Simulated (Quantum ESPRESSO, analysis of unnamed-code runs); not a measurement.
### N_C-V_Si (Si site 1) basal in SiC (P6_3mc): configuration coordinates (0/−1) (Quantum ESPRESSO)

The cell holds 95 atoms: 47 Si, 47 C and 1 N. Its edges and angles: a = 10.714 Å, b = 10.714 Å, c = 10.126 Å, α = 90.0°, β = 90.0°, γ = 120.0°. It derives from SiC. Nearest the centre at fractional (0.500, 0.500, 0.500): C87 at 2.07 Å, C67 at 2.08 Å, C45 at 2.08 Å, N91 at 2.18 Å, Si79 at 3.07 Å, Si50 at 3.07 Å, Si78 at 3.07 Å, Si27 at 3.08 Å. The cell carries charge −1.

```
method                              : Quantum ESPRESSO plane-wave DFT, PBE, GBRV 1.5 PBE potentials; relaxation of all atoms of a defect supercell at fixed charge in a uniform background (and 2 further levels or steps)
program                             : Quantum ESPRESSO 7.5 and analysis of the unnamed code runs 0.2.0
settings of one run                 : cutoff 612.256 eV, 200 bands, valence N: 5.0, C: 4.0, Si: 4.0 e, potential kinds N: us, C: us, Si: us
cost                                : 10 runs, 68 min in all on 4 MPI ranks of Arm Neoverse V2, shared host (the runs of this entry)
notes                               : The cell carries charge −1 in a uniform background. These are differences at fixed charge from uncorrected cell energies; ions beyond the cell can’t answer, so in an ionic host they are too small. A state holds opposite spins on neighbouring atoms (absolute moment well over the net one), so it is no pure spin state, and other spins weren’t tried. No level is placed here, since that needs the host’s edges and a correction. Limits: one start from small random displacements, which can miss a deeper distorted minimum; one cell of 95 atoms at the zone centre, images 10.1 Å apart; that one point can miss the host’s band edges, so a level near an edge may be bound by the sampling alone; PBE makes the gap too small and tends to spread out bound carriers.
ΔQ                                  : 0.51 amu½ Å
relaxation energy of charge 0       : 0.10 eV
relaxation energy of charge minus 1 : 0.10 eV
Huang–Rhys factor of charge minus 1 : 1.8
```

The change of charge moves the atoms by ΔQ = 0.51 amu½ Å, and the cell's lattice takes up 0.10 eV (charge 0) and 0.10 eV (charge −1). From the minimum of charge −1 to that of charge 0 the largest moves are 0.03 to 0.04 Å, by 3 C and 5 Si atoms, 2.1 to 3.1 Å from the defect's centre.

[Logs are printed without paths, hosts, clocks, repeated set-up lines and the standing remarks that a program may print on its own settings, such as how far it seeks lower states.]

[Hosts, paths, dates, database ids (printed as entryN), source tags and the programs' standing remarks are cut or masked in the printed files.]
